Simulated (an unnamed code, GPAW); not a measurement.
# Ballistic transport through a Na chain with a Ti atom on top of one atom, from relaxation to T(E), part 3 of 3

How well does a Na chain with a Ti atom on top of one atom conduct once its atoms have relaxed, and how much do cheaper levels lose?

GPAW 26.7.0 and the unnamed code; unnamed-code plane waves; relaxation of the junction with the lead ends held (the session's first sound run).

So far, transmission at the Fermi level (one spin): step 3 (plane waves, PBE) 0.996; step 5 (single-zeta polarised basis, PBE, GPAW) 0.969; step 6 (GPAW, sz: basis = "sz(dzp)", PBE, GPAW) 0.964; step 7 (RPBE in the dzp basis: xc = "RPBE") 0.598; step 8 (the structure as built: geometry = "as built", PBE, GPAW) 0.824.

### Step 11. Temperature 30

Temperature enters only through the Fermi window.

This step: GPAW LCAO, PAW setups; Landauer transmission from Green's functions with principal layers (ASE), zero bias (GPAW 26.7.0).

Contents of run.py:

```python
import json
import numpy as np
from ase import Atoms
from ase.transport.calculators import TransportCalculator
from gpaw import GPAW, FermiDirac
from gpaw.lcao.tools import get_lcao_hamiltonian
from scipy.linalg import eigh

# The junction with lead layers at both ends, along the third cell vector
device = Atoms(
    ['Na', 'Na', 'Na', 'Na', 'Na', 'Na', 'Na', 'Na', 'Ti', 'Na', 'Na', 'Na', 'Na', 'Na', 'Na', 'Na'],
    positions=[
        [4.50000, 4.50000, 1.65000],
        [4.50000, 4.50000, 4.95000],
        [4.50000, 4.50000, 8.25000],
        [4.50000, 4.50000, 11.55000],
        [4.50000, 4.50000, 14.85000],
        [4.04067, 4.50642, 18.32295],
        [5.54309, 4.52408, 21.48971],
        [3.38426, 4.51031, 24.60156],
        [6.57552, 4.52586, 24.70902],
        [5.45134, 4.51693, 27.88541],
        [4.18122, 4.50331, 31.16462],
        [4.50000, 4.50000, 34.65000],
        [4.50000, 4.50000, 37.95000],
        [4.50000, 4.50000, 41.25000],
        [4.50000, 4.50000, 44.55000],
        [4.50000, 4.50000, 47.85000]],
    cell=[[9.0, 0.0, 0.0], [0.0, 9.0, 0.0], [0.0, 0.0, 49.5]],
    pbc=True)

# One principal layer of the lead: the first 4 atoms of the device
lead = Atoms(
    ['Na', 'Na', 'Na', 'Na'],
    positions=[
        [4.50000, 4.50000, 1.65000],
        [4.50000, 4.50000, 4.95000],
        [4.50000, 4.50000, 8.25000],
        [4.50000, 4.50000, 11.55000]],
    cell=[[9.0, 0.0, 0.0], [0.0, 9.0, 0.0], [0.0, 0.0, 13.2]],
    pbc=True)

settings = dict(mode='lcao', basis='dzp', xc='PBE', h=0.2,
                occupations=FermiDirac(0.1), maxiter=250,
                mixer=dict(beta=0.1, nmaxold=8, weight=100.0),
                convergence=dict(density=0.0001))
energies = np.arange(-2, 2 + 1e-9, 0.025)
eta = 0.0001
n1, n2 = 1, 1
# k and -k transmit alike, so half of the mesh across the current serves
mesh = [(i, j) for i in range(n1) for j in range(n2) if (i, j) <= (-i % n1, -j % n2)]
weights = np.array([1 if (i, j) == (-i % n1, -j % n2) else 2 for i, j in mesh]) / (n1 * n2)


def ground_state(atoms, size, txt):
    atoms.calc = GPAW(kpts={'size': size, 'gamma': True}, symmetry={'tolerance': 1e-3}, txt=txt, **settings)
    atoms.get_potential_energy()
    return atoms.calc.get_fermi_level()


def blocks(atoms, fermi, points, nz, cells):
    """H - E_F S and S between cell 0 and the cells above it, at each point across the current."""
    kz = np.arange(nz) / nz
    calc = atoms.calc.fixed_density(kpts=[(*k, z) for k in points for z in kz], symmetry='off', txt=None)
    H, S = get_lcao_hamiltonian(calc)
    H = (H - fermi * S).reshape(len(H), len(points), nz, *S.shape[1:])
    S = S.reshape(H.shape[1:])
    phases = [np.exp(-2j * np.pi * kz * R) / nz for R in cells]
    return [(np.einsum('skzij,z->ksij', H, p), np.einsum('kzij,z->kij', S, p)) for p in phases]


def pair(a, b):
    return np.block([[a, b], [b.T.conj(), a]])


def count_channels(h, s, cells, nk=240):
    """Half the number of times that the lead's bands cross each energy, unfolded to its shortest repeat."""
    b = len(h) // cells
    bands = []
    for k in (np.arange(nk + 1) + 0.5) / nk:
        hk, sk = h[:b, :b].copy(), s[:b, :b].copy()
        for R in range(1, cells):
            phase, block = np.exp(2j * np.pi * k * R), slice(R * b, (R + 1) * b)
            hk += h[:b, block] * phase + (h[:b, block] * phase).T.conj()
            sk += s[:b, block] * phase + (s[:b, block] * phase).T.conj()
        w, u = eigh(sk)
        x = u[:, w > 1e-5] / w[w > 1e-5]**0.5  # drop near-dependent combinations
        bands.append(np.r_[eigh(x.T.conj() @ hk @ x, eigvals_only=True), [1e9] * (w <= 1e-5).sum()])
    below = np.array(bands)[:, :, None] < energies
    return (below[1:] != below[:-1]).sum((0, 1)) / 2


fermi_lead = ground_state(lead, (1, 1, 9), 'lead.txt')
fermi_device = ground_state(device, (1, 1, 2), 'device.txt')
T, channels, eigen, tail, misfit, shifts = [], [], [], 0.0, 0.0, []
for first in range(0, len(mesh), 434):
    points = [(i / n1, j / n2) for i, j in mesh[first:first + 434]]
    (H0k, S0k), (H1k, S1k), (H2k, _) = blocks(lead, fermi_lead, points, 5, range(3))
    [(Hk, Sk)] = blocks(device, fermi_device, points, 2, [0])
    tail = max(tail, abs(H2k).max())
    for H0, S0, H1, S1, H, S in zip(H0k, S0k, H1k, S1k, Hk, Sk):
        n = len(S0)
        # Shift the lead onto the potential of the device's first layer
        shift = ((H[:, 0, 0] - H0[:, 0, 0]) / S0[0, 0]).real.mean()
        shifts.append(shift)
        misfit = max(misfit, abs(H[:, :n, :n] - H0 - shift * S0).max())
        Tk, Ck, Ek = [], [], []
        for s in range(len(H)):
            t = s % len(H0)  # a lead without moments serves both spins
            h1, s1 = pair(H0[t] + shift * S0, H1[t] + shift * S1), pair(S0, S1)
            leads = dict(h1=h1, s1=s1, energies=energies, eta=eta, eta1=eta, eta2=eta)
            calc = TransportCalculator(h=H[s], s=S, eigenchannels=3, **leads)
            Tk.append(calc.get_transmission())
            Ek.append(np.sort(calc.eigenchannels_ne, axis=0)[::-1])
            Ck.append(count_channels(h1, s1, 8))
        T.append(Tk)
        channels.append(Ck)
        eigen.append(Ek)
T, channels = np.array(T), np.array(channels)
mean, open_channels = np.einsum('kse,k->se', T, weights), np.einsum('kse,k->se', channels, weights)

print(f'basis functions: device {len(S)}, principal layer {n}')
print(f'Fermi level: lead {fermi_lead:.4f} eV, device {fermi_device:.4f} eV; lead shifted by {np.mean(shifts):.4f} eV')
print(f'largest coupling past the next layer {tail:.2e} eV, largest misfit of the first layer {misfit:.3f} eV')
print('  E-E_F (eV)   ' + 'T (one spin)  channels')
for e, t, c in zip(energies, mean.T, open_channels.T):
    print(f'{e:10.3f}  ', *[f'{x:11.4e}' for x in t], *[f'{x:9.4f}' for x in c])

kT = 8.617333e-5 * 30
fine = np.linspace(energies[0], energies[-1], 4001)
both = np.exp(np.interp(fine, energies, np.log(np.maximum(mean.sum(0) * 2 / len(mean), 1e-30))))
fermi = lambda mu: 1 / (1 + np.exp(np.clip((fine - mu) / kT, -200, 200)))
slope = fermi(0) * (1 - fermi(0)) / kT
G = np.trapezoid(both * slope, fine) / 2
seebeck = -np.trapezoid(both * slope * fine, fine) / (2 * G * 30) * 1e6
print(f'conductance at 30 K: {G:.5g} G0 a cell; thermopower {seebeck:.4g} uV/K')
bias = [0.1, 0.2, 0.5, 1.0, 1.5, 2.0]
current = [38.74 * np.trapezoid(both * (fermi(V / 2) - fermi(-V / 2)), fine) for V in bias]
for V, I in zip(bias, current):
    print(f'current from the zero-bias T(E) at {V} V: {I:.5g} uA')
zero = abs(energies).argmin()
json.dump(dict(energies=energies.tolist(), T=mean.tolist(), channels=open_channels.tolist(), G=G, seebeck=seebeck,
               bias=bias, current=current, tail=tail, misfit=misfit, shift=np.mean(shifts), n_device=len(S), n_lead=n,
               fermi=[fermi_lead, fermi_device], energy=device.get_potential_energy(),
               moments=device.get_magnetic_moments().tolist(), mesh=mesh, weights=weights.tolist(),
               T_k=T[:, :, zero].tolist(), eigen=np.array(eigen[0]).tolist()), open('result.json', 'w'))
```

Started as:

```bash
OMP_NUM_THREADS=1 OPENBLAS_NUM_THREADS=1 python run.py
```

Numbers from this step:

- conductance: 0.8860 G₀
- thermopower: 5.577 μV/K
- largest misfit of the first principal layer: 0.02381 eV
- shift that aligns the lead: 3.18e-4 eV
- transmission at the Fermi level (one spin): 0.9024

One spin. Transmission, zone mean against energy, zero at the Fermi level:

```tsv
energy (eV)	transmission, zone mean
-2.000	6.7e-10
-1.900	6.9e-11
-1.800	6.1e-11
-1.700	5.8e-11
-1.600	5.6e-11
-1.500	5.4e-11
-1.400	5.3e-11
-1.300	5.1e-11
-1.200	4.9e-11
-1.100	4.5e-11
-1.000	3.1e-11
-0.900	2.4e-10
-0.800	0.420
-0.700	0.872
-0.600	0.977
-0.500	0.987
-0.475	0.987
-0.400	0.984
-0.300	0.978
-0.200	0.967
-0.100	0.992
0.000	0.902
0.100	0.677
0.150	0.737
0.200	0.642
0.300	0.0205
0.400	0.439
0.500	0.210
0.600	0.127
0.700	0.437
0.800	0.563
0.900	0.629
1.000	0.679
1.100	0.742
1.150	0.940
1.200	0.638
1.300	0.708
1.400	0.718
1.500	0.702
1.600	0.659
1.700	0.586
1.800	1.55
1.900	1.46
2.000	1.48
```

Crossings of the lead's bands, unfolded to its shortest repeat. The open channels, zone mean by energy, zero at the Fermi level:

```tsv
energy (eV)	open channels, zone mean
-0.900	0
-0.800	1
-0.700	1
-0.600	1
-0.500	1
-0.400	1
-0.300	1
-0.200	1
-0.100	1
0.000	1
0.100	1
0.200	1
0.300	1
0.400	1
0.500	1
0.600	1
0.700	1
0.800	1
0.900	1
1.000	1
1.100	1
1.200	1
1.300	1
1.400	1
1.500	1
1.600	1
1.700	1
1.800	3
1.900	3
2.000	3
```

Not self-consistent under bias; the bias window is split evenly. Table of current through one cell, from the zero-bias transmission by bias:

```tsv
bias (V)	current through one cell, from the zero-bias transmission (μA)
0.100	5.31
0.200	10.3
0.500	26.7
1.000	50.9
1.500	73.4
2.000	88.2
```

The transmission of the three most open eigenchannels by energy, zero at the Fermi level:

```tsv
energy (eV)	channel 1	channel 2	channel 3
-0.900	2.4e-10	2.1e-12	0
-0.800	0.420	2.4e-9	0
-0.700	0.872	2.5e-12	0
-0.600	0.977	2.1e-11	0
-0.500	0.987	2.9e-11	0
-0.400	0.984	3.1e-11	0
-0.300	0.978	3.1e-11	0
-0.200	0.967	2.9e-11	0
-0.100	0.992	2.8e-11	0
0.000	0.902	1.9e-11	0
0.100	0.677	5.0e-11	0
0.200	0.642	4.6e-10	3.6e-11
0.300	0.0205	5.4e-11	0
0.400	0.439	2.4e-11	0
0.500	0.210	2.3e-11	0
0.600	0.127	2.3e-11	0
0.700	0.437	2.0e-11	0
0.800	0.563	1.8e-11	0
0.900	0.629	1.6e-11	0
1.000	0.679	1.4e-11	0
1.100	0.742	8.3e-12	0
1.200	0.638	2.8e-11	0
1.300	0.708	1.5e-11	0
1.400	0.718	1.2e-11	0
1.500	0.702	9.9e-12	0
1.600	0.659	8.2e-12	0
1.700	0.586	6.8e-12	4.6e-12
1.800	0.971	0.548	0.0266
1.900	0.938	0.382	0.145
2.000	0.943	0.289	0.251
```

With these changes, and at 30 K in place of 300 K, the conductance is 0.886 G₀ against 0.689 in the dzp run; T at the Fermi level, which temperature doesn't enter, is 0.902 against 0.902.

### Step 12. Outcome

```json
{"conductance": "0.689 G₀", "transmission at the Fermi level, mean of the spins": "0.902", "open channels of the lead there": "1"}
```

**Reading.** In the dzp basis the junction conducts 0.689 G₀ at 300 K, with T = 0.902 a spin at the Fermi level; no smaller basis tried comes within 10 % of that conductance. Relaxation moved atoms by up to 1.1 Å and took the conductance from 0.651 to 0.689 G₀, as a ratio a smaller change than the step from dzp to the minimal basis. The conductance differs from T at the Fermi level because it averages T(E) over the thermal window, about 0.09 eV wide, in which T changes. Plane waves (PBE) give T = 0.996 there. The junction passes nearly all that the lead offers at the Fermi level. At the Fermi level one eigenchannel carries the current (0.90). Measured against the first run (pw-pbe), the nearest curve is that of dzp (r.m.s. 0.17) and the farthest that of asbuilt (0.28). Wall time: 85 s (pw-pbe), on a shared host; the plane-wave run used 4 threads. The leads kept an estimated spacing and the cell its length, so the junction may be under some tension or compression. The run had no spin polarisation, so a magnetic state, which chains and small molecules with open shells often have, wasn't tested. An evenly spaced straight chain is an idealisation: free chains tend to dimerise, zigzag or, where a band edge lies near the Fermi level, turn magnetic. The currents use the zero-bias T(E) throughout, which holds only while the bias is small against the distance to the nearest feature. Within about eight thermal energies of the Fermi level ln T(E) bends sharply from one computed energy to the next, or the lead's channel count changes, so the thermal averages, above all the thermopower, rest on an interpolation that may be rough.

[Logs are printed without paths, hosts, clocks, repeated set-up lines and the standing remarks that a program may print on its own settings, such as how far it seeks lower states.]

[Hosts, paths, dates, database ids (printed as entryN), source tags and the programs' standing remarks are cut or masked in the printed files.]
